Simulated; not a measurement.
**Band gap of AlP (honeycomb monolayer) from density functionals to GW**

Aim: the gap of AlP (honeycomb monolayer) at several levels of theory on one structure, with the time that each takes.

Method: density functionals, hybrids and G0W0, plane waves, PAW.

### Step 1. The starting structure

The cell holds 2 atoms: 1 Al and 1 P. Cell: a = 3.894 Å, b = 3.894 Å, c = 23.200 Å, α = 90.0°, β = 90.0°, γ = 120.0°. Vacuum lies along c.

The structure was relaxed with LDA. The runs that relaxed it are not among those shown. The Coulomb interaction is cut off across the vacuum.

The logs state that the PAW files were generated under PBE.

### Step 2. LDA on the 6×6×1 mesh

Levels along a band path and on the mesh show where this functional puts the band edges.

This step: DFT, LDA, plane waves, PAW; PAW set soft_1.

input.yaml

```yaml
crystal:
  lattice:
    - [3.8935174208, 0.0, 0.0]
    - [-1.9467587104, 3.3718849965, 0.0]
    - [0.0, 0.0, 23.2]
  atoms:
    - { symbol: Al, position: [0.3333333333, 0.6666666667, 0.4996058918] }
    - { symbol: P, position: [0.6666666667, 0.3333333333, 0.5003941082] }
  periodic: [true, true, false]
kpoints:
  mp_grid: { grid: [6, 6, 1] }
  band_path:
    path:
      - [0, 0, 0]
      - [0.5, 0, 0]
      - [0.3333333333333, 0.3333333333333, 0]
      - [0, 0, 0]
    npoints: 10
hamiltonian:
  xc: lda
  pseudopotentials: { kind: paw, paw: { folder: soft_1 }, xc_functional: pbe }
scf:
  occupations: { method: fermi_dirac, width: 0.02 }
  n_extra_bands: 4
output:
  eigenvalues: true
  write_density: true
  write_potential: true
  elf: true
  volumetric_format: npy
```

The run is started by

```sh
dft run input.yaml --threads 4 --pin off --max-ram 17510MiB --backend cpu --events-out ev --progress --plain --runs-dir out
```

Numbers of over 12 decimals in the logs are rounded to 6 here.

Log:

```text
scf.n_extra_bands = 4 over 4 filled bands (N_el = 8.0): the run solves 8 bands
Engine: dft, aarch64-unknown-linux-gnu
Pseudopotentials: kind: paw
Pseudopotential: Al, paw, valence charge 3, recommended cutoff 420 eV (normal), soft_1/Al.paw
Pseudopotential: P, paw, valence charge 5, recommended cutoff 420 eV (normal), soft_1/P.paw
Functional definition: SPW92
  exchange = slater_x
  correlation = pw_c
Crystal: 2 atoms, lattice volume = 304.581 Å³
Basis set: ecut = 420 eV, 6005 PW (Γ)
Bands: 8, of which v1, the nominal top of the filled ones, is band 4 counted from 1 (3 counted from 0)
Symmetry: 6 space group operations
Space group: P3m1 (ITA 156), of the structure as read, at distance tolerance 6.7e-5 Å
k-points: 7 of 36 (time reversal used)
Non-local potential: Al, projectors of the file, l = 0: 2, l = 1: 2, l = 2: 1
Non-local potential: P, projectors of the file, l = 0: 2, l = 1: 2, l = 2: 1
PAW form: soft (Blöchl's): semilocal exchange-correlation on the pseudo side does not see the compensation charge
PAW frozen core: Al, regenerated for the run's functional, and the local potential with it (the file was generated under x = pbe(κ = 0.804, μ = 0.219515), c = pbe(β = 0.066725))
PAW frozen core: P, regenerated for the run's functional, and the local potential with it (the file was generated under x = pbe(κ = 0.804, μ = 0.219515), c = pbe(β = 0.066725))
PAW one-centre angular grid: Al, 110 points (default); XC on 64 Gauss nodes
PAW one-centre angular grid: P, 110 points (default); XC on 64 Gauss nodes
Initial density: superposition of atomic densities (neutral atoms: chi_scale 0, normalization atom)
Initial wavefunctions: pseudopotential atomic-orbital guess
Functional: x = slater, c = lda
SCF iter   1: F=—  HF=-1239.556970 eV  |F-HF|=—  |Δ(HF+E_count)|=         —  Δρ=2.02e-2  dr2=2.26e0  ethr=3.10e-3  ⟨swp⟩=12.6  Hψ=823  notcnv=0
preconditioner: auto → none  [insulator: Δε(μ)=2.734 eV  Ē_g=9.659 eV  σ=0.020 eV  W_gap=1.00  n_scr=10 (ndim 8)  ℏωp=6.0 eV  f_vac=0.735  D(μ)=0.00/eV (n_scr^D=0)  ε∞_Penn≈1.4]
SCF iter   2: F=—  HF=-1238.816552 eV  |F-HF|=—  |Δ(HF+E_count)|=   7.40e-1  Δρ=7.72e-3  dr2=1.51e-1  ethr=3.10e-3  ⟨swp⟩=4.6  Hψ=222  notcnv=0
SCF iter   3: F=—  HF=-1238.769757 eV  |F-HF|=—  |Δ(HF+E_count)|=   4.68e-2  Δρ=3.20e-3  dr2=2.79e-2  ethr=1.88e-3  ⟨swp⟩=2.9  Hψ=110  notcnv=0
SCF iter   4: F=—  HF=-1238.766251 eV  |F-HF|=—  |Δ(HF+E_count)|=   3.51e-3  Δρ=1.53e-3  dr2=2.08e-2  ethr=3.49e-4  ⟨swp⟩=3.7  Hψ=135  notcnv=0
SCF iter   5: F=—  HF=-1238.761222 eV  |F-HF|=—  |Δ(HF+E_count)|=   5.03e-3  Δρ=3.82e-4  dr2=5.68e-4  ethr=2.60e-4  ⟨swp⟩=2.9  Hψ=105  notcnv=0
SCF iter   6: F=—  HF=-1238.761191 eV  |F-HF|=—  |Δ(HF+E_count)|=   3.11e-5  Δρ=6.09e-5  dr2=1.15e-5  ethr=7.10e-6  ⟨swp⟩=3.4  Hψ=148  notcnv=0
SCF iter   7: F=—  HF=-1238.761195 eV  |F-HF|=—  |Δ(HF+E_count)|=   3.35e-6  Δρ=2.62e-5  dr2=2.09e-6  ethr=1.44e-7  ⟨swp⟩=2.9  Hψ=96  notcnv=0
SCF iter   8: F=-1238.761194 eV  HF=-1238.761194 eV  |F-HF|=2.44e-8  |Δ(HF+E_count)|=   3.15e-7  Δρ=4.00e-6  dr2=5.19e-8  ethr=1.25e-9  ⟨swp⟩=5.3  Hψ=364  notcnv=0
SCF 1 converged in 8 iterations: F = -1238.761194 eV  dr2 = 5.19e-8
[...]
NSCF: frozen V_eff on 31 k-points
WARN: The output density's exchange-correlation potential varies sharply where the density is thin. Do not read a vacuum level from v_tot or v_xc, or from such a field of the output density. On a cell that repeats whose density bears no net charge and no dipole along the vacuum's axis use v_es (v_loc + v_h of the components); under efield.dipole_correction with no amplitude use v_es + v_field, which holds any externa [...]
SCF converged after 8 iterations
Free energy (F): -1238.761194 eV
Harris-Foulkes:  -1238.761194 eV  (|F-HF|=2.44e-8)
Internal energy: -1238.761194 eV  (E = F + TS)
E sigma→0 (E₀):  -1238.761194 eV
Fermi energy:    -4.410215 eV
--- Per-component energies (eV) ---
  E_band       = -78.189346
  E_kinetic    = 90.603630
  E_local      = -2327.594711  (includes V_loc(G=0)·N_el)
  E_nonlocal   = 44.896770
  E_hartree    = 1107.668557
  E_xc         = -108.387556
  E_vxc        = -89.146450  (∫ρ·V_xc dr)
  E_paw        = -974.715645  (= ΣΔE_a)
  E_vpaw       = -12.288938  (= ΣTr[D̂ρ^β])
  E_aug_tail   = -0.000004  (compensation charges beyond the density's cutoff)
  E_ewald      = 928.594696
  E_core_change = 0.173068  (= ΣΔE_core)
  E_smearing   = -0.000000  (= −TS)
  E_closure    = 0.000000  (closes the sum)
  Σ components = -1238.761194   (vs F -1238.761194, Δ=0.00e0)
--- Band table (eV; the first three rows and the last of 7) ---
  k-point 0: bands = ["-16.2316", "-7.5361", "-6.4658", "-6.4658", "-3.1386", "-1.0818", "-0.9973", "-0.9973"]
  k-point 1: bands = ["-15.9784", "-7.9326", "-7.2557", "-6.7902", "-2.4170", "-1.2172 (-1.2172°)", "-0.3094", "-0.2207"]
  k-point 2: bands = ["-15.3290", "-9.9487", "-7.2923", "-6.4962", "-2.9576", "-1.9112", "-0.1777", "1.2443"]
  k-point 6: bands = ["-14.6299", "-10.6680", "-9.1428", "-5.5418", "-2.9439", "-0.2781", "0.4119", "0.7083"]
  ° read free of the cell's end (the report's vacuum.weakly_bound_levels)
```

It took 1.8 s on 4 threads of Arm Neoverse V2, shared host; peak memory 0.41 GiB; 6.2 s of CPU time.

In the SCF lines HF is the Harris–Foulkes energy and dr2 the Hartree energy of the density residual, in eV; the loop may stop once dr2 is under the threshold and the program's other checks hold. Hψ counts applications of the Hamiltonian.

Numbers from this step:

```
filled bands                    : 4
gap                             : 2.271 eV
valence top at                  : K
conduction bottom at            : M
least direct gap                : 2.597 eV
cell height                     : 23.2 Å
thickness between outer atoms   : 0.01829 Å
ionisation potential (top face) : 5.566 eV
electron affinity (top face)    : 3.295 eV
```

Over mesh and path the gap is 2.271 eV, from k = (0.333, 0.333, 0.000) to k = (0.500, 0.000, 0.000). The least direct gap found is 2.597 eV, at k = (0.500, 0.000, 0.000). The program's warnings for this run: xc potential rough in thin density.

### Step 3. HSE06 on the 3×3×1 mesh

HSE06 mixes in a quarter of exact exchange at short range.

This step: DFT, HSE06, plane waves, PAW; PAW set soft_1.

input.yaml

```yaml
crystal:
  lattice:
    - [3.8935174208, 0.0, 0.0]
    - [-1.9467587104, 3.3718849965, 0.0]
    - [0.0, 0.0, 23.2]
  atoms:
    - { symbol: Al, position: [0.3333333333, 0.6666666667, 0.4996058918] }
    - { symbol: P, position: [0.6666666667, 0.3333333333, 0.5003941082] }
  periodic: [true, true, false]
kpoints:
  mp_grid: { grid: [3, 3, 1] }
  band_path:
    path: [[0.0, 0.0, 0.0], [0.5, 0.0, 0.0], [0.3333333333, 0.3333333333, 0.0]]
    npoints: 1
hamiltonian:
  xc: hse06
  pseudopotentials: { kind: paw, paw: { folder: soft_1 } }
scf:
  occupations: { method: fixed }
  n_extra_bands: 4
  convergence: { dr2_threshold: 1.0e-10 }
output:
  eigenvalues: true
```

Log:

```text
[...]
exact exchange: scf.exx.singularity resolves to wigner_seitz, which cuts the screened interaction at the faces of the exchange supercell's Wigner-Seitz cell, so that each pair interacts once, at the shortest of its separations (the periodic images that this leaves out come, for a point-like exchange hole, to about 0.001 eV on a filled level). The cut falls within the interaction's reach, and what an exchange supercel [...]
[...]
davidson cushion auto → on  (no smearing: the cushion is to keep the highest requested band from converging to the state above it; pin scf.eigensolver.cushion to override)
Crystal: 2 atoms, lattice volume = 304.581 Å³
Basis set: ecut = 420 eV, 6005 PW (Γ)
Bands: 8, of which v1, the nominal top of the filled ones, is band 4 counted from 1 (3 counted from 0)
Symmetry: 6 space group operations
[...]
k-points: 3 of 9 (time reversal used)
[...]
SCF 3 converged in 4 iterations: F = -1294.175316 eV  dr2 = 3.35e-11
hybrid outer 2: dexx = +3.194e-8 eV, tail = 1.23e-10 eV, Δε = 3.47e-4 eV (about 4.73e-6 eV left of the loop's levels)
the search or the solves at the SCF's close seem to have found levels that the self-consistency loop had missed (the run counts 1). By its estimate they hold under 1e-12 electrons; where the run keeps them, the occupations were computed again with them
NSCF: frozen V_eff on 3 k-points
hybrid SCF converged: 2 outer / 10 inner (+5 warm-up), last move |dexx| = 3.19e-8 eV, tail = 1.23e-10 eV
Stability not checked: this state was not tested for a lower state beside it, because the functional holds exact exchange (a hybrid, or Hartree-Fock), whose exchange loop this test does not read (fock_operator; see scf.lower_state_search)
Free energy (F): -1294.175316 eV
Frozen-core exchange: fock
[...]
Internal energy: -1294.175316 eV  (E = F + TS)
E sigma→0 (E₀):  -1294.175316 eV
Fermi energy:    -5.796697 eV
[...]
--- Band table (eV) ---
[...]
the weakly bound empty levels are not read free of the cell's end (exact_exchange)
```

It took 5.1 s on 4 threads; peak memory 0.59 GiB; 16 s of CPU time.

Numbers from this step:

| Quantity | Value |
| --- | --- |
| gap | 3.283 eV |
| valence top at | K |
| conduction bottom at | M |
| least direct gap | 3.473 eV |
| cell height | 23.2 Å |
| thickness between outer atoms | 0.01829 Å |
| ionisation potential (top face) | 5.824 eV |
| electron affinity (top face) | 2.542 eV |
| exact-exchange fraction | 0.25 |

Over mesh and listed points the gap is 3.283 eV, from k = (0.333, 0.333, 0.000) to k = (0.500, 0.000, 0.000). The least direct gap found is 3.473 eV, at k = (0.333, 0.333, 0.000). On the 3×3×1 mesh alone the same run gives 3.473 eV, so that mesh misses an edge of HSE06: 3.473 − 3.283 = +0.190 eV. HSE06 against LDA: 3.283 − 2.271 = +1.012 eV. The runs also differ in mesh (6×6×1 and 3×3×1), so how much of this comes from the functional alone is not known.

### Step 4. PBE0 on the 3×3×1 mesh

PBE0 mixes in a quarter of exact exchange at all distances.

This step: DFT, PBE0, plane waves, PAW; PAW set soft_1.

Edit input.yaml of step 3 so:

```diff
@@ -15,3 +15,3 @@
 hamiltonian:
-  xc: hse06
+  xc: pbe0
   pseudopotentials: { kind: paw, paw: { folder: soft_1 } }
@@ -20,3 +20,2 @@
   n_extra_bands: 4
-  convergence: { dr2_threshold: 1.0e-10 }
 output:
```

Log:

```text
[...]
Crystal: 2 atoms, lattice volume = 304.581 Å³
Basis set: ecut = 420 eV, 6005 PW (Γ)
Bands: 8, of which v1, the nominal top of the filled ones, is band 4 counted from 1 (3 counted from 0)
Symmetry: 6 space group operations
[...]
k-points: 3 of 9 (time reversal used)
[...]
SCF 3 converged in 2 iterations: F = -1294.523149 eV  dr2 = 5.16e-8
[...]
Free energy (F): -1294.523149 eV
Frozen-core exchange: fock
[...]
Internal energy: -1294.523149 eV  (E = F + TS)
E sigma→0 (E₀):  -1294.523149 eV
Fermi energy:    -6.166932 eV
[...]
--- Band table (eV) ---
[...]
the weakly bound empty levels are not read free of the cell's end (exact_exchange)
```

Run time: 5.1 s. Hardware: 4 threads; peak memory 0.58 GiB.

This step gave:

* gap: 4.005 eV
* valence top at: K
* conduction bottom at: M
* least direct gap: 4.198 eV
* ionisation potential (top face): 6.195 eV
* electron affinity (top face): 2.190 eV
* exact-exchange fraction: 0.25

Over mesh and listed points the gap is 4.005 eV, from k = (0.333, 0.333, 0.000) to k = (0.500, 0.000, 0.000). The least direct gap found is 4.198 eV, at k = (0.333, 0.333, 0.000). On the 3×3×1 mesh alone the same run gives 4.198 eV, so that mesh misses an edge of PBE0: 4.198 − 4.005 = +0.193 eV. PBE0 against HSE06: 4.005 − 3.283 = +0.722 eV, with the same mesh, files and cutoff, and both edges at the same k points.

### Step 5. G0W0@LDA, 6×6×1 mesh, 590 empty bands, screening to 90 eV, PAW set soft_1 files

G0W0 replaces the xc potential by a self-energy built once from the orbitals of the start. Levels are corrected in the window of bands that the input names, at points of the mesh.

This step: G0W0 on LDA, plane waves, PAW; PAW set soft_1.

input.yaml

```yaml
crystal:
  lattice:
    - [3.8935174208, 0.0, 0.0]
    - [-1.9467587104, 3.3718849965, 0.0]
    - [0.0, 0.0, 23.2]
  atoms:
    - { symbol: Al, position: [0.3333333333, 0.6666666667, 0.4996058918] }
    - { symbol: P, position: [0.6666666667, 0.3333333333, 0.5003941082] }
  periodic: [true, true, false]
kpoints:
  mp_grid: { grid: [6, 6, 1] }
hamiltonian:
  xc: lda
  pseudopotentials: { kind: paw, paw: { folder: soft_1 }, xc_functional: pbe }
scf:
  occupations: { method: fixed }
  convergence: { dr2_threshold: 1.0e-10 }
gw:
  n_empty_bands: 590
  ecut_chi: 90.0
  qp_bands: [v2, c2]
  qp_kpoints: band_edges
  screening: { model: contour_deformation }
```

Log:

```text
[...]
Crystal: 2 atoms, lattice volume = 304.581 Å³
Basis set: ecut = 420 eV, 6005 PW (Γ)
Bands: 8, of which v1, the nominal top of the filled ones, is band 4 counted from 1 (3 counted from 0)
Symmetry: 6 space group operations
[...]
k-points: 7 of 36 (time reversal used)
[...]
1     6     -1.2172    -3.7427    -3.1169    -7.5700  0.7697    -0.4905    -0.5068  root
[...]
6     3     -9.1429   -15.4258     2.4112   -12.1558  0.6779   -10.0417   -10.0018  root
     6     4     -5.5419   -14.1008     1.1636   -12.0598  0.7212    -6.4430    -6.4193  root
     6     5     -2.9439    -4.8687    -3.3291    -8.9289  0.7456    -2.1965    -2.2128  root
     6     6     -0.2781    -2.9276    -3.4184    -7.0203  0.7558     0.4212     0.3960  root
[key lines of the parts left out:]
SCF converged after 11 iterations
Free energy (F): -1238.761194 eV
Fermi energy:    -5.541864 eV
```

It took 4.1 min on 4 threads; peak memory 5.9 GiB; 16 min of CPU time.

Numbers from this step:

| Quantity | Value |
| --- | --- |
| bands summed | 594 |
| plane waves in the screening matrix | 533 |
| G0W0 gap over the corrected points | 4.078 eV |
| k of the valence top | 0.3333, 0.3333, 0 |
| k of the conduction bottom | 0, -0.5, 0 |
| starting gap on the mesh | 2.271 eV |
| Z at the valence top | 0.7212 |
| Z at the conduction bottom | 0.7554 |
| least direct G0W0 gap over the corrected points | 4.207 eV |

Over 6 of 7 irreducible mesh points the G0W0 gap is 4.078 eV, from k = (0.333, 0.333, 0.000) to k = (0.000, -0.500, 0.000). The LDA gap of this run on the mesh is 2.271 eV. The two states that bound the G0W0 gap lie that far apart at the start, so the correction of the gap is 4.078 − 2.271 = +1.807 eV.

(Part 1 of 2 ends here.)

[Paths, hosts, dates, memory and timing lines, banners, echoed tables and standing remarks are left out of the program output.]

[Logs are printed without paths, hosts, clocks, repeated set-up lines and the standing remarks that a program may print on its own settings, such as how far it seeks lower states.]

[Runs of the session that timed out or met a known fault of the program may be left out.]

[Cells called generated may have been cut or substituted from an entry of the Crystallography Open Database or the Materials Project.]

[Hosts, paths, dates, database ids (printed as entryN), source tags and the programs' standing remarks are cut or masked in the printed files.]
